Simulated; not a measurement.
# F on Cr(100): change of the work function, part 2 of 6

Aim: the work function of Cr(100) at several coverages of F (hollow site), and the dipole that each adsorbate carries.

Plane-wave DFT, PBEsol, built-in PAW (the session's first sound run).

So far, work function, upper face (eV): step 2 (the clean slab) 3.80.

## (3) The covered slab, k-mesh 5×5×1, coverage 0.25 ML

System of this step: Cr20F (F/Cr(100)). The cell holds 21 atoms: 20 Cr and 1 F. Cell: a = 5.760 Å, b = 5.760 Å, c = 24.055 Å, α = 90.0°, β = 90.0°, γ = 90.0°. Vacuum lies along c.

The clean slab as it ended is repeated in the plane and the adsorbate is set on one face; the cell's size fixes the coverage, and the k-mesh shrinks with it to keep the sampling density about even. Adsorbate and upper layers relax, since the dipole depends on the height.

File input.yaml:

```yaml
crystal:
  lattice:
    - [5.76, 0.0, 0.0]
    - [0.0, 5.76, 0.0]
    - [0.0, 0.0, 24.0549245152]
  atoms:
    - { symbol: Cr, position: [0.0, 0.0, 0.374143764], spin: 2.52 }
    - { symbol: Cr, position: [0.25, 0.25, 0.4340067662], spin: -1.31 }
    - { symbol: Cr, position: [0.0, 0.0, 0.4912535813], spin: 1.03 }
    - { symbol: Cr, position: [0.25, 0.25, 0.5520209038], spin: -1.17 }
    - { symbol: Cr, position: [0.0, 0.0, 0.6050704714], spin: 2.13 }
    - { symbol: Cr, position: [0.0, 0.5, 0.374143764], spin: 2.52 }
    - { symbol: Cr, position: [0.25, 0.75, 0.4340067662], spin: -1.31 }
    - { symbol: Cr, position: [0.0, 0.5, 0.4912535813], spin: 1.03 }
    - { symbol: Cr, position: [0.25, 0.75, 0.5520209038], spin: -1.17 }
    - { symbol: Cr, position: [0.0, 0.5, 0.6050704714], spin: 2.13 }
    - { symbol: Cr, position: [0.5, 0.0, 0.374143764], spin: 2.52 }
    - { symbol: Cr, position: [0.75, 0.25, 0.4340067662], spin: -1.31 }
    - { symbol: Cr, position: [0.5, 0.0, 0.4912535813], spin: 1.03 }
    - { symbol: Cr, position: [0.75, 0.25, 0.5520209038], spin: -1.17 }
    - { symbol: Cr, position: [0.5, 0.0, 0.6050704714], spin: 2.13 }
    - { symbol: Cr, position: [0.5, 0.5, 0.374143764], spin: 2.52 }
    - { symbol: Cr, position: [0.75, 0.75, 0.4340067662], spin: -1.31 }
    - { symbol: Cr, position: [0.5, 0.5, 0.4912535813], spin: 1.03 }
    - { symbol: Cr, position: [0.75, 0.75, 0.5520209038], spin: -1.17 }
    - { symbol: Cr, position: [0.5, 0.5, 0.6050704714], spin: 2.13 }
    - { symbol: F, position: [0.25, 0.25, 0.625856236] }
magnetization:
  spin_polarized: true
kpoints:
  mp_grid: { grid: [5, 5, 1] }
hamiltonian:
  xc: pbesol
scf:
  occupations: { method: fermi_dirac, width: 0.1 }
  convergence: { dr2_threshold: 1.0e-08 }
efield:
  axis: 3
  dipole_correction: true
  ramp_position: 0.97
  ramp_width: 0.06
relax:
  f_tol: 0.02
  max_steps: 60
  constraints: [{ sites: [0, 1, 5, 6, 10, 11, 15, 16] }]
output:
  bader: true
  dos: { projected: true, e_range: [-8, 4] }
  write_potential: true
  write_density: true
  volumetric_format: npy
  elf: true
```

Command:

```bash
> dft run input.yaml --threads 4 --pin off --max-ram 12288MiB --backend cpu --events-out ev --progress --plain --runs-dir out
```

Numbers of over 12 decimals in the logs are rounded to 6 here.

Log:

```text
[...]
Crystal: 21 atoms, lattice volume = 798.085 Å³
Basis set: ecut = 420 eV, 15669 PW (Γ), exchange–correlation on 80×80×324 points (8 copies of the dense FFT grid, shifted against one another)
Bands: 192, of which v1, the nominal top of the filled ones, is band 144 counted from 1 (143 counted from 0)
Symmetry: 8 space group operations
k-points: 6 of 25
[...]
Starting moments: Σ|m| = 32.64 μB on 20 of 21 sites
[...]
SCF iter   1: F=—  HF=-67815.490550 eV  |F-HF|=—  |Δ(HF+E_count)|=         —  Δρ=6.17e-2 (↑6.17e-2 ↓5.84e-2)  dr2=1.44e2  dr2_m=8.90e-1  M=11.935 μB ∫|m|=25.781 μB  β_m=1.00  ethr=3.10e-3  p=-0.000 e·Å  D=-4.45e-8 V/Å  ΔV_dip=0.00 eV  dr2_dipole=9.87e-2  V_vac-E_F(+/−)=6.27/6.27 eV  ⟨swp⟩=8.8  Hψ=11254  notcnv=0
[...]
SCF iter  18: F=-67768.694233 eV  HF=-67768.694233 eV  |F-HF|=7.28e-10  |Δ(HF+E_count)|=   1.20e-8  Δρ=2.96e-7 (↑2.31e-7 ↓2.96e-7)  dr2=2.18e-9  dr2_m=1.60e-10  M=15.574 μB ∫|m|=36.531 μB  ethr=1.30e-12  p=0.044 e·Å  D=1.00e-2 V/Å  ΔV_dip=-0.24 eV  dr2_dipole=2.53e-10  V_vac-E_F(+/−)=3.57/3.81 eV  ⟨swp⟩=6.8  Hψ=13959  notcnv=0
SCF 1 converged in 18 iterations: F = -67768.694233 eV  dr2 = 2.18e-9
[...]
relax step   1: F+E_penalty+E_count = -67768.69423337 eV  Δ(F+E_penalty+E_count) = +0.000e0 eV  max|allowed force component| = 5.812e0 eV/Å  Δτ_max = 0.0000 Å  (18 SCF iters, accepted)
[...]
SCF iter  13: F=-67769.262232 eV  HF=-67769.262232 eV  |F-HF|=1.80e-9  |Δ(HF+E_count)|=   2.30e-9  Δρ=2.46e-7 (↑1.04e-7 ↓2.46e-7)  dr2=1.41e-9  dr2_m=8.86e-11  M=15.675 μB ∫|m|=36.759 μB  ethr=1.00e-12  p=0.041 e·Å  D=9.27e-3 V/Å  ΔV_dip=-0.22 eV  dr2_dipole=2.27e-10  V_vac-E_F(+/−)=3.59/3.81 eV  ⟨swp⟩=6.3  Hψ=12928  notcnv=0
SCF 2 converged in 13 iterations: F = -67769.262232 eV  dr2 = 1.41e-9
[...]
relax step   2: F+E_penalty+E_count = -67769.26223184 eV  Δ(F+E_penalty+E_count) = -5.680e-1 eV  max|allowed force component| = 3.574e0 eV/Å  Δτ_max = 0.1026 Å  (13 SCF iters, accepted)
SCF iter   1: F=—  HF=-67769.757024 eV  |F-HF|=—  |Δ(HF+E_count)|=         —  Δρ=2.36e-3 (↑2.36e-3 ↓2.25e-3)  dr2=2.01e-1  dr2_m=8.06e-3  M=15.640 μB ∫|m|=36.782 μB  β_m=1.00  ethr=7.99e-4  p=0.041 e·Å  D=9.27e-3 V/Å  ΔV_dip=-0.22 eV  dr2_dipole=3.25e-2  V_vac-E_F(+/−)=3.61/3.83 eV  ⟨swp⟩=4.1  Hψ=5797  notcnv=0
[...]
SCF iter  12: F=-67769.719694 eV  HF=-67769.719694 eV  |F-HF|=1.16e-10  |Δ(HF+E_count)|=   2.50e-9  Δρ=3.57e-7 (↑3.32e-7 ↓3.57e-7)  dr2=2.68e-9  dr2_m=3.59e-10  M=15.635 μB ∫|m|=36.790 μB  ethr=3.31e-12  p=0.026 e·Å  D=5.86e-3 V/Å  ΔV_dip=-0.14 eV  dr2_dipole=3.61e-12  V_vac-E_F(+/−)=3.67/3.81 eV  ⟨swp⟩=7.0  Hψ=13530  notcnv=0
SCF 3 converged in 12 iterations: F = -67769.719694 eV  dr2 = 2.68e-9
relax step   3: F+E_penalty+E_count = -67769.71969418 eV  Δ(F+E_penalty+E_count) = -4.575e-1 eV  max|allowed force component| = 1.301e0 eV/Å  Δτ_max = 0.1955 Å  (12 SCF iters, accepted)
[...]
relax step   4: F+E_penalty+E_count = -67769.87645665 eV  Δ(F+E_penalty+E_count) = -1.568e-1 eV  max|allowed force component| = 9.323e-1 eV/Å  Δτ_max = 0.2000 Å  (13 SCF iters, accepted)
[...]
relax step   5: F+E_penalty+E_count = -67770.00637634 eV  Δ(F+E_penalty+E_count) = -1.299e-1 eV  max|allowed force component| = 4.875e-1 eV/Å  Δτ_max = 0.2000 Å  (13 SCF iters, accepted)
[...]
relax step   6: F+E_penalty+E_count = -67770.05754982 eV  Δ(F+E_penalty+E_count) = -5.117e-2 eV  max|allowed force component| = 3.031e-1 eV/Å  Δτ_max = 0.0959 Å  (13 SCF iters, accepted)
[...]
relax step   7: F+E_penalty+E_count = -67770.06054016 eV  Δ(F+E_penalty+E_count) = -2.990e-3 eV  max|allowed force component| = 4.098e-1 eV/Å  Δτ_max = 0.1955 Å  (13 SCF iters, accepted)
[...]
relax step   8: F+E_penalty+E_count = -67770.08221417 eV  Δ(F+E_penalty+E_count) = -2.167e-2 eV  max|allowed force component| = 1.292e-1 eV/Å  Δτ_max = 0.1094 Å  (12 SCF iters, accepted)
SCF iter   1: F=—  HF=-67770.088513 eV  |F-HF|=—  |Δ(HF+E_count)|=         —  Δρ=8.64e-4 (↑8.64e-4 ↓7.48e-4)  dr2=8.41e-3  dr2_m=2.56e-3  M=14.843 μB ∫|m|=37.302 μB  β_m=1.00  ethr=2.79e-5  p=-0.064 e·Å  D=-1.45e-2 V/Å  ΔV_dip=0.35 eV  dr2_dipole=5.12e-4  V_vac-E_F(+/−)=4.14/3.79 eV  ⟨swp⟩=2.4  Hψ=4201  notcnv=0
[...]
SCF iter  11: F=-67770.086273 eV  HF=-67770.086273 eV  |F-HF|=4.93e-9  |Δ(HF+E_count)|=   3.75e-9  Δρ=4.91e-7 (↑3.09e-7 ↓4.91e-7)  dr2=7.20e-9  dr2_m=1.53e-10  M=14.846 μB ∫|m|=37.253 μB  ethr=1.00e-12  p=-0.074 e·Å  D=-1.69e-2 V/Å  ΔV_dip=0.41 eV  dr2_dipole=6.29e-11  V_vac-E_F(+/−)=4.20/3.79 eV  ⟨swp⟩=6.2  Hψ=13435  notcnv=0
SCF 9 converged in 11 iterations: F = -67770.086273 eV  dr2 = 7.20e-9
relax step   9: F+E_penalty+E_count = -67770.08627336 eV  Δ(F+E_penalty+E_count) = -4.059e-3 eV  max|allowed force component| = 4.778e-3 eV/Å  Δτ_max = 0.0243 Å  (11 SCF iters, accepted)
NSCF: frozen V_eff on 6 k-points
[...]
SCF converged after 11 iterations
Magnetization: 14.8464 μB (150.9232 up, 136.0768 down)
Absolute magnetization: 37.2529 μB (∫|ρ↑−ρ↓|, with the PAW one-centre terms)
[...]
Per-site moments (μB) at R_I (Å): [(2.525912, 1.028838), (-1.366998, 1.020864), (1.029793, 1.011372), (-1.217312, 0.995521), (2.101601, 0.981028), (2.525912, 1.028838), (-1.329915, 1.016129), (1.029793, 1.011372), (-1.220875, 0.997900), (2.101601, 0.981028), (2.525912, 1.028838), (-1.329915, 1.016129), (1.029793, 1.011372), (-1.220875, 0.997900), (2.101601, 0.981028), (2.525912, 1.028838), (-1.319156, 1.011372), (1.029793, 1.011372), (-1.246038, 1.013057), (2.101601, 0.981028), (0.020646, 0.981028)]
Free energy (F): -67770.086273 eV
[...]
Internal energy: -67769.612311 eV  (E = F + TS)
E sigma→0 (E₀):  -67769.849292 eV
Entropy (-TS):   -0.473963 eV (-22.570 meV/atom)
Fermi energy:    3.000116 eV
Dipole field:    D = -0.016891 V/Å  (p = -0.074498 e·Å, saw-weighted, corrected)
Work function:   Φ+ = 4.1985 eV   Φ− = 3.7922 eV
[...]
--- Forces (eV/Å), atoms counted from 1 ---
  atom   1  Cr     0.00802620     0.00802620     0.76030565
  atom   2  Cr     0.00000000     0.00000000    -0.99380830
  atom   3  Cr    -0.00194163    -0.00194163    -0.00075276
  atom   4  Cr     0.00000000     0.00000000     0.00064300
  atom   5  Cr     0.00204747     0.00204747    -0.00034753
  atom   6  Cr     0.00802620    -0.00802620     0.76030565
  atom   7  Cr    -0.00000000     0.00000000    -0.72168496
  atom   8  Cr    -0.00194163     0.00194163    -0.00075276
  atom   9  Cr     0.00000000     0.00000000    -0.00295554
  atom  10  Cr     0.00204747    -0.00204747    -0.00034753
  atom  11  Cr    -0.00802620     0.00802620     0.76030565
  atom  12  Cr     0.00000000     0.00000000    -0.72168496
  atom  13  Cr     0.00194163    -0.00194163    -0.00075276
  atom  14  Cr     0.00000000     0.00000000    -0.00295554
  atom  15  Cr    -0.00204747     0.00204747    -0.00034753
  atom  16  Cr    -0.00802620    -0.00802620     0.76030565
  atom  17  Cr     0.00000000     0.00000000    -0.59699150
  atom  18  Cr     0.00194163     0.00194163    -0.00075276
  atom  19  Cr     0.00000000     0.00000000     0.00477834
  atom  20  Cr    -0.00204747    -0.00204747    -0.00034753
  atom  21  F      0.00000000     0.00000000    -0.00216534
  max |Σ_I F_I| component: 3.37e-6 eV/Å
--- Band table (eV; the first three rows and the last of 12) ---
  k-point 0 ↑: bands = [... 140 lower, 2.2309, 2.5203, 2.6148, 2.7163, 2.8698, 2.9119, 2.9501, 2.9555, ... 44 higher]
  k-point 1 ↑: bands = [... 140 lower, 2.3925, 2.4810, 2.6184, 2.6598, 2.7108, 2.7476, 2.8093, 2.9173, ... 44 higher]
  k-point 2 ↑: bands = [... 140 lower, 2.1771, 2.2238, 2.3449, 2.3844, 2.4696, 2.5785, 2.7957, 2.8140, ... 44 higher]
  k-point 5 ↓: bands = [... 140 lower, 3.8072, 3.8402, 3.8998, 3.9413, 3.9671, 3.9863, 4.0143, 4.0306, ... 44 higher]
--- Relaxed structure (9 steps of the walk, 9 accepted, 0 SCFs on fresh bases) ---
  F+E_penalty+E_count = -67770.08627336 eV   max|allowed force component| = 4.778e-3 eV/Å
  atoms:
    - { symbol: Cr, position: [0.0, 0.0, 0.374143764] }
    - { symbol: Cr, position: [0.25, 0.25, 0.434007] }
    - { symbol: Cr, position: [-0.00170843, -0.00170843, 0.491620] }
    - { symbol: Cr, position: [0.25, 0.25, 0.547690] }
    - { symbol: Cr, position: [0.00981927, 0.00981927, 0.606431] }
    - { symbol: Cr, position: [0.0, 0.5, 0.374143764] }
    - { symbol: Cr, position: [0.25, 0.750000, 0.434007] }
    - { symbol: Cr, position: [-0.00170843, 0.501708, 0.491620] }
    - { symbol: Cr, position: [0.25, 0.750000, 0.552249] }
    - { symbol: Cr, position: [0.00981927, 0.490181, 0.606431] }
    - { symbol: Cr, position: [0.5, 0.0, 0.374143764] }
    - { symbol: Cr, position: [0.750000, 0.25, 0.434007] }
    - { symbol: Cr, position: [0.501708, -0.00170843, 0.491620] }
    - { symbol: Cr, position: [0.750000, 0.25, 0.552249] }
    - { symbol: Cr, position: [0.490181, 0.00981927, 0.606431] }
    - { symbol: Cr, position: [0.5, 0.5, 0.374143764] }
    - { symbol: Cr, position: [0.750000, 0.750000, 0.434007] }
    - { symbol: Cr, position: [0.501708, 0.501708, 0.491620] }
    - { symbol: Cr, position: [0.750000, 0.750000, 0.554641] }
    - { symbol: Cr, position: [0.490181, 0.490181, 0.606431] }
    - { symbol: F, position: [0.25, 0.25, 0.662641] }
--- Bader charges: 21 sites ---
  site symbol  charge [e]  shift [e]    m [muB]
     0     Cr      0.0531     0.0002     2.9642
     1     Cr     -0.0476     0.0001    -1.4711
     2     Cr      0.0311     0.0002     1.0872
     3     Cr      0.0299     0.0004    -1.3193
     4     Cr      0.1862     0.0002     2.4077
     5     Cr      0.0531     0.0002     2.9642
     6     Cr     -0.0624     0.0002    -1.4324
     7     Cr      0.0311     0.0002     1.0872
     8     Cr     -0.0345     0.0005    -1.3247
     9     Cr      0.1862     0.0002     2.4077
    10     Cr      0.0531     0.0002     2.9642
    11     Cr     -0.0624     0.0002    -1.4323
    12     Cr      0.0311     0.0002     1.0872
    13     Cr     -0.0345     0.0005    -1.3247
    14     Cr      0.1862     0.0002     2.4077
    15     Cr      0.0531     0.0002     2.9642
    16     Cr     -0.0666     0.0003    -1.4254
    17     Cr      0.0311     0.0002     1.0872
    18     Cr     -0.0115     0.0002    -1.3406
    19     Cr      0.1862     0.0002     2.4077
    20      F     -0.7921     0.0000     0.0806
  estimated error of the sums over rays = 6.7e-4 e
```

Wall time 14 min (4 threads of Arm Neoverse V2, shared host); peak memory 4 GiB.

Relaxation path:

| step | energy less that of the first step (eV) | largest force component (eV/Å) |
| --- | --- | --- |
| 1 | 0.0000 | 5.8125 |
| 2 | -0.5680 | 3.5738 |
| 3 | -1.0255 | 1.3012 |
| 4 | -1.1822 | 0.9323 |
| 5 | -1.3121 | 0.4875 |
| 6 | -1.3633 | 0.3031 |
| 7 | -1.3663 | 0.4098 |
| 8 | -1.3880 | 0.1292 |
| 9 | -1.3920 | 0.0048 |

Forces are held to the 8 operations that the run works with; a distortion that breaks them can't arise in this run.

The atoms that moved most (Å):

| atom | dx | dy | dz | length |
| --- | --- | --- | --- | --- |
| F21 | 0.000 | 0.000 | 0.885 | 0.885 |
| Cr4 | 0.000 | 0.000 | -0.104 | 0.104 |
| Cr5 | 0.057 | 0.057 | 0.033 | 0.086 |
| Cr10 | 0.057 | -0.057 | 0.033 | 0.086 |
| Cr15 | -0.057 | 0.057 | 0.033 | 0.086 |
| Cr20 | -0.057 | -0.057 | 0.033 | 0.086 |
| Cr19 | 0.000 | 0.000 | 0.063 | 0.063 |
| Cr18 | 0.010 | 0.010 | 0.009 | 0.016 |

The relaxed structure:

```cif
data_structure
_symmetry_space_group_name_H-M 'P 1'
_symmetry_Int_Tables_number 1
_cell_length_a 5.7600
_cell_length_b 5.7600
_cell_length_c 24.0549
_cell_angle_alpha 90.000
_cell_angle_beta 90.000
_cell_angle_gamma 90.000
_cell_volume 798.08
loop_
_atom_site_label
_atom_site_type_symbol
_atom_site_fract_x
_atom_site_fract_y
_atom_site_fract_z
_atom_site_occupancy
Cr1 Cr 0.00000 0.00000 0.37414 1
Cr2 Cr 0.25000 0.25000 0.43401 1
Cr3 Cr 0.99829 0.99829 0.49162 1
Cr4 Cr 0.25000 0.25000 0.54769 1
Cr5 Cr 0.00982 0.00982 0.60643 1
Cr6 Cr 0.00000 0.50000 0.37414 1
Cr7 Cr 0.25000 0.75000 0.43401 1
Cr8 Cr 0.99829 0.50171 0.49162 1
Cr9 Cr 0.25000 0.75000 0.55225 1
Cr10 Cr 0.00982 0.49018 0.60643 1
Cr11 Cr 0.50000 0.00000 0.37414 1
Cr12 Cr 0.75000 0.25000 0.43401 1
Cr13 Cr 0.50171 0.99829 0.49162 1
Cr14 Cr 0.75000 0.25000 0.55225 1
Cr15 Cr 0.49018 0.00982 0.60643 1
Cr16 Cr 0.50000 0.50000 0.37414 1
Cr17 Cr 0.75000 0.75000 0.43401 1
Cr18 Cr 0.50171 0.50171 0.49162 1
Cr19 Cr 0.75000 0.75000 0.55464 1
Cr20 Cr 0.49018 0.49018 0.60643 1
F21 F 0.25000 0.25000 0.66264 1
```

This step gave:

| Property | Result |
| --- | --- |
| energy at zero smearing | -67769.8493 eV |
| total moment | 14.85 μB |
| work function, upper face | 4.198 eV |
| work function, lower face | 3.792 eV |
| dipole along the normal | -0.07450 e·Å |
| step between the vacuum levels | 0.4063 eV |

Running mean over 1.44 Å of the planar mean; the ramp of the sawtooth is left out. Electron's electrostatic potential energy less the Fermi level against z:

z (Å), electron's electrostatic potential energy less the Fermi level (eV) and a bar from the least value:
```
        3        3.8 #############################
        4        3.8 #############################
        5        3.8 #############################
        6        3.7 #############################
        7        3.2 ############################
        8       -1.3 ###################
        9       -8.9 ####
       10       -9.8 ##
       11      -10.3 #
       12       -9.9 ##
       13       -9.9 ##
       14      -10.8 
       15       -7.0 ########
       16        0.7 #######################
       17        3.7 #############################
       18        4.2 ##############################
       19        4.2 ##############################
       20        4.2 ##############################
       21        4.2 ##############################
```

The density of states has structure finer than the step of the table below, so its rows give means over 0.5 eV, whole bins alone (the curve runs from -8 to 1.98 eV). Peaks (eV: height): total -2.32: 82.6, -2.11: 54.9, 1.02: 66.1, 1.08: 66.2, 1.26: 66.4, 1.32: 73.6, 1.59: 63.8; up -2.47: 36.3, -2.32: 45.3, -2.17: 46.1, -2.02: 35.2, 1.17: 34.8, 1.29: 39.7, 1.59: 39.7; down -5.95: 35.7, -2.32: 37.3, -2.11: 38.2, 1.02: 46.6, 1.08: 36.9, 1.32: 41.7, 1.71: 39.9.

Table of density of states by energy, zero at the Fermi level; means over each step; values in states/eV a cell:

| energy (eV) | total | up | down |
| --- | --- | --- | --- |
| -7.5 | 0.00356 | 0.00356 | 0 |
| -7.0 | 1.21 | 0.661 | 0.553 |
| -6.5 | 2.41 | 1.29 | 1.12 |
| -6.0 | 11.8 | 5.77 | 6.07 |
| -5.5 | 2.60 | 1.41 | 1.19 |
| -5.0 | 3.32 | 1.87 | 1.44 |
| -4.5 | 5.68 | 2.95 | 2.73 |
| -4.0 | 12.0 | 5.87 | 6.16 |
| -3.5 | 20.5 | 11.6 | 8.92 |
| -3.0 | 25.9 | 13.1 | 12.7 |
| -2.5 | 29.0 | 15.5 | 13.6 |
| -2.0 | 36.4 | 22.6 | 13.8 |
| -1.5 | 35.2 | 18.4 | 16.7 |
| -1.0 | 35.1 | 19.1 | 15.9 |
| -0.5 | 22.7 | 14.1 | 8.60 |
| 0.0 | 13.4 | 9.77 | 3.62 |
| 0.5 | 21.7 | 11.6 | 10.1 |
| 1.0 | 48.7 | 21.2 | 27.5 |
| 1.5 | 40.9 | 21.6 | 19.3 |

Projected DOS per atom over height of the atomic layer and energy from the Fermi level. Layers: Cr4 Cr4 Cr4 Cr4 Cr4 F from below.

Ten even steps from '_' (0.0 states/eV) to '@' (8.4 states/eV), each cell a mean:
```
..::..::::__
::--==--::__
::..::::::__
..______..__
..______..__
..__..__..__
::......::__
::......::__
::::..::..__
..::..::..__
..::..::..__
..........__
__......____
____________
____________
____________
____________
__________@@
__________::
____________
____________
____________
```
Columns: height of the atomic layer (Å) from 9 to 15.9; rows upwards: energy from the Fermi level (eV) from -7.96 to 1.95.

Projected DOS per atom, spin up over height of the atomic layer and energy from the Fermi level. Layers: Cr4 Cr4 Cr4 Cr4 Cr4 F from below.

Values in states/eV, 22 rows by 6 columns, each cell a mean:
```
0.3 1.3 0.5 1.2 0.4 0.0
0.5 1.7 1.6 1.8 0.7 0.1
0.3 0.9 0.6 1.1 0.6 0.1
0.8 0.6 0.3 0.4 0.6 0.1
0.8 0.3 0.4 0.2 0.7 0.0
1.0 0.3 0.7 0.2 1.1 0.1
1.8 0.4 0.7 0.4 1.4 0.1
1.4 0.5 0.9 0.5 1.3 0.1
1.5 0.6 1.2 0.7 1.3 0.1
1.2 0.6 1.0 0.7 1.1 0.1
0.7 0.4 0.5 0.4 0.6 0.1
0.8 0.6 0.8 0.6 0.8 0.1
0.4 0.5 0.9 0.5 0.4 0.1
0.2 0.2 0.4 0.2 0.2 0.0
0.1 0.1 0.2 0.1 0.1 0.1
0.1 0.1 0.1 0.1 0.0 0.1
0.1 0.1 0.1 0.1 0.0 0.2
0.0 0.1 0.1 0.0 0.2 3.5
0.0 0.0 0.1 0.1 0.1 1.5
0.0 0.0 0.0 0.0 0.0 0.1
0.0 0.0 0.0 0.0 0.0 0.0
0.0 0.0 0.0 0.0 0.0 0.0
```
Columns: height of the atomic layer (Å) from 9 to 15.9; rows upwards: energy from the Fermi level (eV) from -7.96 to 1.95.

Projected DOS per atom, spin down over height of the atomic layer and energy from the Fermi level. Layers: Cr4 Cr4 Cr4 Cr4 Cr4 F from below.

Ten even steps from '0' (0.0 states/eV) to '9' (5.0 states/eV), each cell a mean:
```
212130
323220
312120
100010
000000
010100
121110
121210
020200
021200
021210
011100
011100
000000
000000
000000
000000
000009
000000
000000
000000
000000
```
Columns: height of the atomic layer (Å) from 9 to 15.9; rows upwards: energy from the Fermi level (eV) from -7.96 to 1.95.

Site moment by atom:

| atom | site moment (μB) |
| --- | --- |
| Cr1 | 2.53 |
| Cr2 | -1.37 |
| Cr3 | 1.03 |
| Cr4 | -1.22 |
| Cr5 | 2.10 |
| Cr6 | 2.53 |
| Cr7 | -1.33 |
| Cr8 | 1.03 |
| Cr9 | -1.22 |
| Cr10 | 2.10 |
| Cr11 | 2.53 |
| Cr12 | -1.33 |
| Cr13 | 1.03 |
| Cr14 | -1.22 |
| Cr15 | 2.10 |
| Cr16 | 2.53 |
| Cr17 | -1.32 |
| Cr18 | 1.03 |
| Cr19 | -1.25 |
| Cr20 | 2.10 |
| F21 | 0.02 |

Spin density in the ca plane at fractional y = 0.250, with atoms of Cr and F within 0.2 Å of it.

Ten even steps from '0' (-1.7 e/Å³) to '9' (0.1 e/Å³), each cell a mean:
```
99999999999999999999999999999999999999999999
99999999889999998899999999999999999999999999
99999998547999975579999999999999999999999999
99999997205899961179999999999999999999999999
99999998547999985589999999999999999999999999
99999999889999998899999999999999999999999999
99999999999999999999999999999999999999999999
99999999999999999999999999999999999999999999
99999999999999999999999999999999999999999999
99999998778999987789999999999999999999999999
99999997315899852489999999999999999999999999
99999997315899852489999999999999999999999999
99999998778999987889999999999999999999999999
99999999999999999999999999999999999999999999
99999999999999999999999999999999999999999999
```
Columns run along c (16.0 Å, from fractional 0.30 to 0.97 of the cell), rows up along a (5.8 Å). Atoms in or near the plane, at fractional coordinates: Cr at (0.43, 0.25), Cr at (0.55, 0.25), Cr at (0.43, 0.75), Cr at (0.55, 0.75), F at (0.66, 0.25).

(Part 2 of 6 ends here.)

[Logs are printed without paths, hosts, clocks, repeated set-up lines and the standing remarks that a program may print on its own settings, such as how far it seeks lower states.]

[Hosts, paths, dates, database ids (printed as entryN), source tags and the programs' standing remarks are cut or masked in the printed files.]

[Maps of the electrostatic potential energy from the program leave out the sawtooth potential of an applied field or a dipole correction, so their vacuum need not be flat; planar profiles and work functions include it.]
